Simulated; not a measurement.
# YAs (model cell, started as wurtzite): from the cell to its phonons, part 2 of 3

Task: relax YAs (model cell, started as wurtzite), then find its harmonic phonons.

DFT PBEsol, scalar-relativistic, plane waves, PAW; PAW set soft_1.

So far. Step 3 (Bringing the structure to rest, k-mesh 12×12×8 …): Little changed from the start: no atom moved by 0.005 Å and no cell edge by 0.1 %. The relaxed cell has a = 4.873, c = 5.685 Å (conventional setting).

The structure was built from a prototype and need not be the compound's stable phase.

### Step 4. Tight relaxation

Phonons need a cell at rest on their own settings, so the relaxation is repeated with tight tolerances on forces and stress on the k mesh and occupations of the first response run.

The input, input.yaml:

```yaml
crystal:
  lattice:
    - [4.872940627, 3.1065e-06, 0.0]
    - [-2.4364730037, 4.2200888209, 0.0]
    - [0.0, 0.0, 5.6852706394]
  atoms:
    - { symbol: "Y", position: [0.3333333333, 0.6666666667, -0.0625] }
    - { symbol: "Y", position: [0.6666666667, 0.3333333333, 0.4375] }
    - { symbol: As, position: [0.3333333333, 0.6666666667, 0.4375] }
    - { symbol: As, position: [0.6666666667, 0.3333333333, 0.9375] }
kpoints:
  mp_grid: { grid: [12, 12, 8] }
hamiltonian:
  xc: pbesol
  pseudopotentials: { kind: paw, paw: { folder: soft_1 }, xc_functional: pbe }
scf:
  occupations: { method: methfessel_paxton, width: 0.2 }
output:
  forces: true
  stress: true
  eigenvalues: true
relax:
  adjacent_minimum: "off"
  f_tol: 0.001
  max_steps: 60
  cell: { stress_tol: 0.01 }
```

The run is started by

```bash
$ dft run input.yaml --threads 4 --pin off --max-ram 10240MiB --backend cpu --events-out ev --progress --plain --runs-dir out
```

Numbers of over 12 decimals in the logs are rounded to 6 here.

Log:

```text
[...]
Crystal: 4 atoms, lattice volume = 116.913 Å³
Basis set: ecut = 420 eV, 2293 PW (Γ), exchange–correlation on 72×72×80 points (8 copies of the dense FFT grid, shifted against one another)
Bands: 32, of which v1, the nominal top of the filled ones, is band 26 counted from 1 (25 counted from 0)
Symmetry: 24 space group operations
[...]
k-points: 95 of 1152
[...]
--- Relaxed structure (1 steps of the walk, 1 accepted, 1 SCFs on fresh bases) ---
[...]
cell:  # Å, volume = 116.9133 Å³
    - [4.872941, 3.1064376943681444e-6, 0.0]
    - [-2.436473, 4.220089, 0.0]
    - [0.0, 0.0, 5.6852706394]
  atoms:
    - { symbol: Y, position: [0.333333, 0.666667, -0.062500] }
    - { symbol: Y, position: [0.666667, 0.333333, 0.437500] }
    - { symbol: As, position: [0.333333, 0.666667, 0.437500] }
    - { symbol: As, position: [0.666667, 0.333333, 0.937500] }
[key lines of the parts left out:]
SCF converged after 6 iterations
Free energy (F): -17221.466991 eV
Fermi energy:    8.048928 eV
P = ⅓ Tr σ = 0.0007 GPa (0.007 kbar)
```

The job ended after 14 s (4 threads of Arm Neoverse V1, shared host; peak memory 0.66 GiB; 50 s of CPU time).

Little changed from the start: no atom moved by 0.005 Å and no cell edge by 0.1 %.

This step gave:

* pressure: 7.24e-4 GPa

The forces vanish by symmetry and the pressure is 0.001 GPa, within the tolerances set. The cell now holds 29.23 Å³/atom. Within 0.01 Å the structure now has space group P6_3/mmc, not the P6_3mc of the start.

### Step 5. Linear response at the zone centre

The zone centre comes first: it holds the modes that light can see, as far as symmetry allows. No field response is asked, since the mesh shows no gap.

input.yaml, the sections that differ from step 4:

```yaml
crystal:
  lattice:
    - [4.872940627, 3.1064e-06, 0.0]
    - [-2.4364730038, 4.2200888209, 0.0]
    - [0.0, 0.0, 5.6852706394]
  atoms:
    - { symbol: "Y", position: [0.3333333333, 0.6666666667, -0.0625] }
    - { symbol: "Y", position: [0.6666666667, 0.3333333333, 0.4375] }
    - { symbol: As, position: [0.3333333333, 0.6666666667, 0.4375] }
    - { symbol: As, position: [0.6666666667, 0.3333333333, 0.9375] }
output:
  eigenvalues: true
phonons:
  method: dfpt
# kpoints, hamiltonian, scf: as in step 4
# relax: removed
```

Log:

```text
[...]
Crystal: 4 atoms, lattice volume = 116.913 Å³
Basis set: ecut = 420 eV, 2293 PW (Γ), exchange–correlation on 72×72×80 points (8 copies of the dense FFT grid, shifted against one another)
Bands: 32, of which v1, the nominal top of the filled ones, is band 26 counted from 1 (25 counted from 0)
Symmetry: 24 space group operations
k-points: 320 of 1152 (irreducible under 2 space group operations, time reversal used)
[...]
SCF iter   1: F=—  HF=-17221.996657 eV  |F-HF|=—  |Δ(HF+E_count)|=         —  Δρ=3.51e-2  dr2=1.59e0  ethr=3.10e-3  ⟨swp⟩=5.2  Hψ=37323  notcnv=0
[...]
SCF iter  12: F=-17221.466991 eV  HF=-17221.466991 eV  |F-HF|=0.00e0  |Δ(HF+E_count)|=  6.55e-11  S|Δr|=    0.00e0  Δρ=4.80e-8  dr2=3.47e-12  ethr=1.00e-12  ⟨swp⟩=11.9  Hψ=52858  notcnv=0
SCF 1 converged in 12 iterations: F = -17221.466991 eV  dr2 = 3.47e-12
[...]
DFPT response loops at Γ: preconditioner auto → Kerker (q_TF=auto, 2.384 Å⁻¹) (partly filled bands, converged f_vac=0.084); β = 1.00, the filter's whole step (`scf.mixing.beta` (0.50) is not read by the response loops under this deck's `scf.mixing.preconditioner`; to damp them name `kerker` or `kerker_dos`, under which they read `scf.mixing.beta`, and type it under 1.00, their step now; both keys bind the ground state too); Broyden in place of MSR1
SCF converged after 12 iterations
[...]
Free energy (F): -17221.466991 eV
[...]
Internal energy: -17221.467346 eV  (E = F + TS)
E sigma→0 (E₀):  -17221.467080 eV
Entropy (-TS):   0.000356 eV (0.089 meV/atom)
Fermi energy:    8.048929 eV
[...]
--- Band table (eV; the first three rows and the last of 320) ---
  k-point 0: bands = [... 22 lower, 5.8868, 6.1937, 6.1937, 8.5855, 9.1433, 9.1433, 9.5721, 10.9619, ... 2 higher]
  k-point 1: bands = [... 22 lower, 5.8672, 6.1337, 6.1337, 7.8738, 9.3180, 9.3180, 9.6561, 11.4821, ... 2 higher]
  k-point 2: bands = [... 22 lower, 5.8239, 6.0016, 6.0016, 6.7883, 9.7829, 9.7829, 9.8632, 11.6543, ... 2 higher]
  k-point 319: bands = [... 22 lower, 6.0282, 6.0282, 6.4602, 6.4602, 9.6062, 9.6062, 11.0259, 11.0259, ... 2 higher]
--- Phonons (Γ-DFPT): 4 representative perturbations + reference, on 320 of 1152 k-points (Σ response iterations 14) ---
  k mesh reduced under 2 symmetry operations, with k and −k counted as one. Each operation leaves every solved perturbation unchanged. A smaller set is not used because it would not reduce the number of displacements times k-points to solve
  ASR residual: 3.657e-5 → 0.000e0 eV/Å²; symmetrization residual: 1.487e-4 eV/Å²
  ASR residual per site (eV/Å²): 2.81e-5 2.81e-5 3.66e-5 3.66e-5
  Γ frequencies (cm⁻¹): 0.00 0.00 0.00 97.68 97.68 118.56 172.57 195.09 195.09 200.66 200.66 208.45
  non-analytic LO–TO correction: not included (Born effective charges unavailable; polar crystals: no LO–TO splitting at Γ)
```

Run time: 2.9 min. Hardware: 4 threads; peak memory 3.6 GiB.

This step gave:

```yaml
sum_rule_residual_before_enforcement: 3.66e-5 eV/Å²
point_group: 6/mmm
highest_optical_mode_at_the_zone_centre_no_lo_to_term: 208.4 cm⁻¹
lowest_optical_zone_centre_mode: 97.68 cm⁻¹
```

Patterns of degenerate modes are one choice out of their space. Modes at Γ, with each element's share of the kinetic energy:

```
mode  frequency (cm⁻¹)  symmetry  Y %  As %
   1               0.0  acoustic   54    46
   2               0.0  acoustic   54    46
   3               0.0  acoustic   54    46
   4              97.7       E2g   53    47
   5              97.7       E2g   53    47
   6             118.6       B1g   56    44
   7             172.6       A2u   46    54
   8             195.1       E2g   47    53
   9             195.1       E2g   47    53
  10             200.7       E1u   46    54
  11             200.7       E1u   46    54
  12             208.4       B1g   44    56
```

Displacements in mode 5 (97.7 cm⁻¹), the largest set to 1:
```
Y1   0.98  0.00  0.00
Y2  -0.98  0.00  0.00
As3 -1.00  0.00  0.00
As4  1.00  0.00  0.00
```

Displacements in mode 9 (195.1 cm⁻¹), the largest set to 1:
```
Y1   0.86 -0.05  0.00
Y2  -0.86  0.05  0.00
As3  1.00 -0.06  0.00
As4 -1.00  0.06  0.00
```

Before it was imposed, the acoustic sum rule was missed by 3.7e-5 eV/Å². Small misses are needed for a sound result but don't prove that mesh and cutoff are converged. The lowest optical mode is real, 97.7 cm⁻¹.

### Step 6. Phonons on a q mesh

Stability and thermal properties need the whole zone. Linear response on a 2×2×2 q mesh gives force constants as far as a supercell of that size would.

input.yaml: that of step 5 with these lines changed.

```diff
@@ -21 +21,9 @@
   method: dfpt
+  qmesh: [2, 2, 2]
+  temperatures: { t_max: 1000, t_step: 50 }
+  qpath:
+    path:
+      - [[0.0, 0.0, 0.0], [0.5, 0.0, 0.0], [0.33333333, 0.33333333, 0.0], [0.0, 0.0, 0.0], [0.0, 0.0, 0.5], [0.5, 0.0, 0.5], [0.33333333, 0.33333333, 0.5], [0.0, 0.0, 0.5]]
+      - [[0.5, 0.0, 0.5], [0.5, 0.0, 0.0]]
+      - [[0.33333333, 0.33333333, 0.5], [0.33333333, 0.33333333, 0.0]]
+    npoints: 10
```

Log:

```text
Warning: phonons: the dynamical matrix that this run interpolates holds no multipole term above the dipole-dipole one, and a site of this crystal is no centre of inversion, so its interpolated transverse optical and acoustic branches and sound speeds can stay off near Gamma, and the density of states and the thermodynamics with them. What a run solves at a wave vector of phonons.qpoints, Gamma apart, where the deck admits one, is free of this, and under fd what a larger phonons.supercell samples
[...]
Crystal: 4 atoms, lattice volume = 116.913 Å³
Basis set: ecut = 420 eV, 2293 PW (Γ), exchange–correlation on 72×72×80 points (8 copies of the dense FFT grid, shifted against one another)
Bands: 32, of which v1, the nominal top of the filled ones, is band 26 counted from 1 (25 counted from 0)
Symmetry: 24 space group operations
k-points: 95 of 1152
[...]
SCF iter   1: F=—  HF=-17221.996853 eV  |F-HF|=—  |Δ(HF+E_count)|=         —  Δρ=3.52e-2  dr2=1.59e0  ethr=3.10e-3  ⟨swp⟩=5.2  Hψ=11204  notcnv=0
[...]
SCF iter  12: F=-17221.466991 eV  HF=-17221.466991 eV  |F-HF|=7.28e-12  |Δ(HF+E_count)|=  6.18e-11  S|Δr|=    0.00e0  Δρ=4.56e-8  dr2=3.13e-12  ethr=1.00e-12  ⟨swp⟩=11.6  Hψ=15493  notcnv=0
SCF 1 converged in 12 iterations: F = -17221.466991 eV  dr2 = 3.13e-12
[...]
SCF iter   1: F=—  HF=-17221.466991 eV  |F-HF|=—  |Δ(HF+E_count)|=         —  Δρ=9.94e-8  dr2=1.23e-11  ethr=1.66e-8  ⟨swp⟩=4.2  Hψ=21801  notcnv=0
eigensolver tolerance schedule: the retry pair's looser diagonalisation over-reported the residual by 700158.31 of it (diagonalisation noise at an unbounded share of the residual, at the tolerance the schedule requests for it); recorded, not acted on — ethr = c·dr2/N_el stays at c = 1.0e-1
[...]
SCF iter   2: F=—  HF=-17221.466991 eV  |F-HF|=—  |Δ(HF+E_count)|=   1.63e-7  S|Δr|=    0.00e0  Δρ=5.61e-8  dr2=4.06e-12  ethr=1.00e-12  ⟨swp⟩=3.2  Hψ=12630  notcnv=0
SCF iter   3: F=-17221.466991 eV  HF=-17221.466991 eV  |F-HF|=7.28e-12  |Δ(HF+E_count)|=    0.00e0  S|Δr|=    0.00e0  Δρ=3.84e-8  dr2=1.83e-12  ethr=1.00e-12  ⟨swp⟩=1.7  Hψ=6946  notcnv=0
SCF 2 converged in 3 iterations: F = -17221.466991 eV  dr2 = 1.83e-12
phonons: the bands overlap, so this run is a metal and interpolates without the dipole-dipole term. If the crystal is really an insulator or semiconductor, its LO-TO splitting is missing
NSCF: frozen V_eff on 95 k-points
[...]
DFPT response loops at q = (0, 0, 0) (fractional): preconditioner auto → Kerker (q_TF=auto, 2.384 Å⁻¹) (partly filled bands, converged f_vac=0.084); β = 1.00, the filter's whole step (`scf.mixing.beta` (0.50) is not read by the response loops under this deck's `scf.mixing.preconditioner`; to damp them name `kerker` or `kerker_dos`, under which they read `scf.mixing.beta`, and type it under 1.00, their step now; both keys bind the ground state too); Broyden in place of MSR1
[...]
SCF converged after 12 iterations
[...]
Free energy (F): -17221.466991 eV
[...]
Internal energy: -17221.467346 eV  (E = F + TS)
E sigma→0 (E₀):  -17221.467080 eV
Entropy (-TS):   0.000356 eV (0.089 meV/atom)
Fermi energy:    8.048929 eV
[...]
--- Band table (eV; the first three rows and the last of 95) ---
  k-point 0: bands = [... 22 lower, 5.8868, 6.1937, 6.1937, 8.5855, 9.1433, 9.1433, 9.5721, 10.9619, ... 2 higher]
  k-point 1: bands = [... 22 lower, 5.8672, 6.1337, 6.1337, 7.8738, 9.3180, 9.3180, 9.6561, 11.4821, ... 2 higher]
  k-point 2: bands = [... 22 lower, 5.8239, 6.0016, 6.0016, 6.7883, 9.7829, 9.7829, 9.8632, 11.6543, ... 2 higher]
  k-point 94: bands = [... 22 lower, 5.9691, 5.9691, 6.5271, 6.5271, 9.3567, 9.3567, 11.2805, 11.2805, ... 2 higher]
--- Phonons (Γ-DFPT): 4 representative perturbations + reference (Σ response iterations 13) ---
  ASR residual: 2.097e-5 → 0.000e0 eV/Å²; symmetrization residual: 9.185e-6 eV/Å²
  ASR residual per site (eV/Å²): 1.42e-5 1.42e-5 2.10e-5 2.10e-5
[...]
--- Phonons (arbitrary-q DFPT): 4 irreducible q on the 2×2×2 mesh ---
  q = [0.0000, 0.0000, 0.0000] (star 1, of the zone-centre solve; hermiticity 2.72e-6, symmetrization 2.49e-7): -0.00 0.00 0.00 97.68 97.68 118.56 172.57 195.09 195.09 200.66 200.66 208.45
  q = [0.0000, 0.0000, -0.5000] (star 1, 4 solved perturbations in 930 linear systems a pass and spin channel, the states on 370 of 1152 k-point pairs; hermiticity 2.00e-6, symmetrization 2.77e-6): 66.14 66.14 66.14 66.14 154.74 154.74 198.35 198.35 198.35 198.35 200.20 200.20
[...]
sum rule: each row above includes the acoustic sum rule's correction from the zone centre's row sums; it moved no ω² by more than (0.28 cm⁻¹)²
  mesh force constants: q→R imaginary residual 2.98e-17; ASR residual 2.097e-5 → 0.000e0 eV/Å²; symmetrization residual 5.329e-15 eV/Å²
  interpolated dispersion: 93 rows × 12 modes
  density of states and harmonic sums: on the 16×16×12 q-mesh, interpolated from the force constants of a 2×2×2 supercell (no non-analytic term)
  largest difference from the sums on the solved wave vectors: F 6.97e-2 eV, S 1.02e-4 and C_V 3.22e-5 eV/K
  zero-point energy: 0.111364 eV/cell   skipped modes (ω ≤ 0): 3   left out of the sums: 8.14e-5 of the cell's modes: C_V's classical limit lies that fraction below 3 k_B per atom; for a crystal, a wire or a layer, F and S can be off by more, and a phonons.interpolated_qmesh denser along its periods is the remedy for the sampling
```

Run time: 10 min. Hardware: 4 threads; peak memory 3.1 GiB; 41 min of CPU time.

Numbers from this step:

* sum-rule residual before enforcement: 2.10e-5 eV/Å²
* lowest frequency on the path: 0 cm⁻¹
* highest frequency on the path or at a solved wavevector: 213.5 cm⁻¹
* mean frequency: 149.7 cm⁻¹
* Debye temperature (second moment): 295 K
* logarithmic mean frequency: 136.2 cm⁻¹
* lowest mode on the q mesh (acoustic modes at Γ apart): 18.47 cm⁻¹
* zero-point energy per atom: 27.84 meV
* heat capacity at 300 K: 23.78 J/(mol atoms K)
* vibrational entropy at 300 K: 36.16 J/(mol atoms K)

Frequencies (cm⁻¹) solved at each irreducible wavevector; negative means imaginary. Frequencies by wavevector, by row:

```
q in reciprocal lattice units  star  mode 1  mode 2  mode 3  mode 4  mode 10  mode 11  mode 12
                        0 0 0     1       0       0       0    97.7    200.7    200.7    208.4
                     0 0 -0.5     1    66.1    66.1    66.1    66.1    198.3    200.2    200.2
                     0 -0.5 0     3    18.5    74.1   100.4   103.8    198.1    203.8    204.6
                  0 -0.5 -0.5     3    74.7    74.7   130.6   130.6    195.3    205.2    205.2
```

(Part 2 of 3 ends here.)

[Logs are printed without paths, hosts, clocks, repeated set-up lines and the standing remarks that a program may print on its own settings, such as how far it seeks lower states.]

[Hosts, paths, dates, database ids (printed as entryN), source tags and the programs' standing remarks are cut or masked in the printed files.]
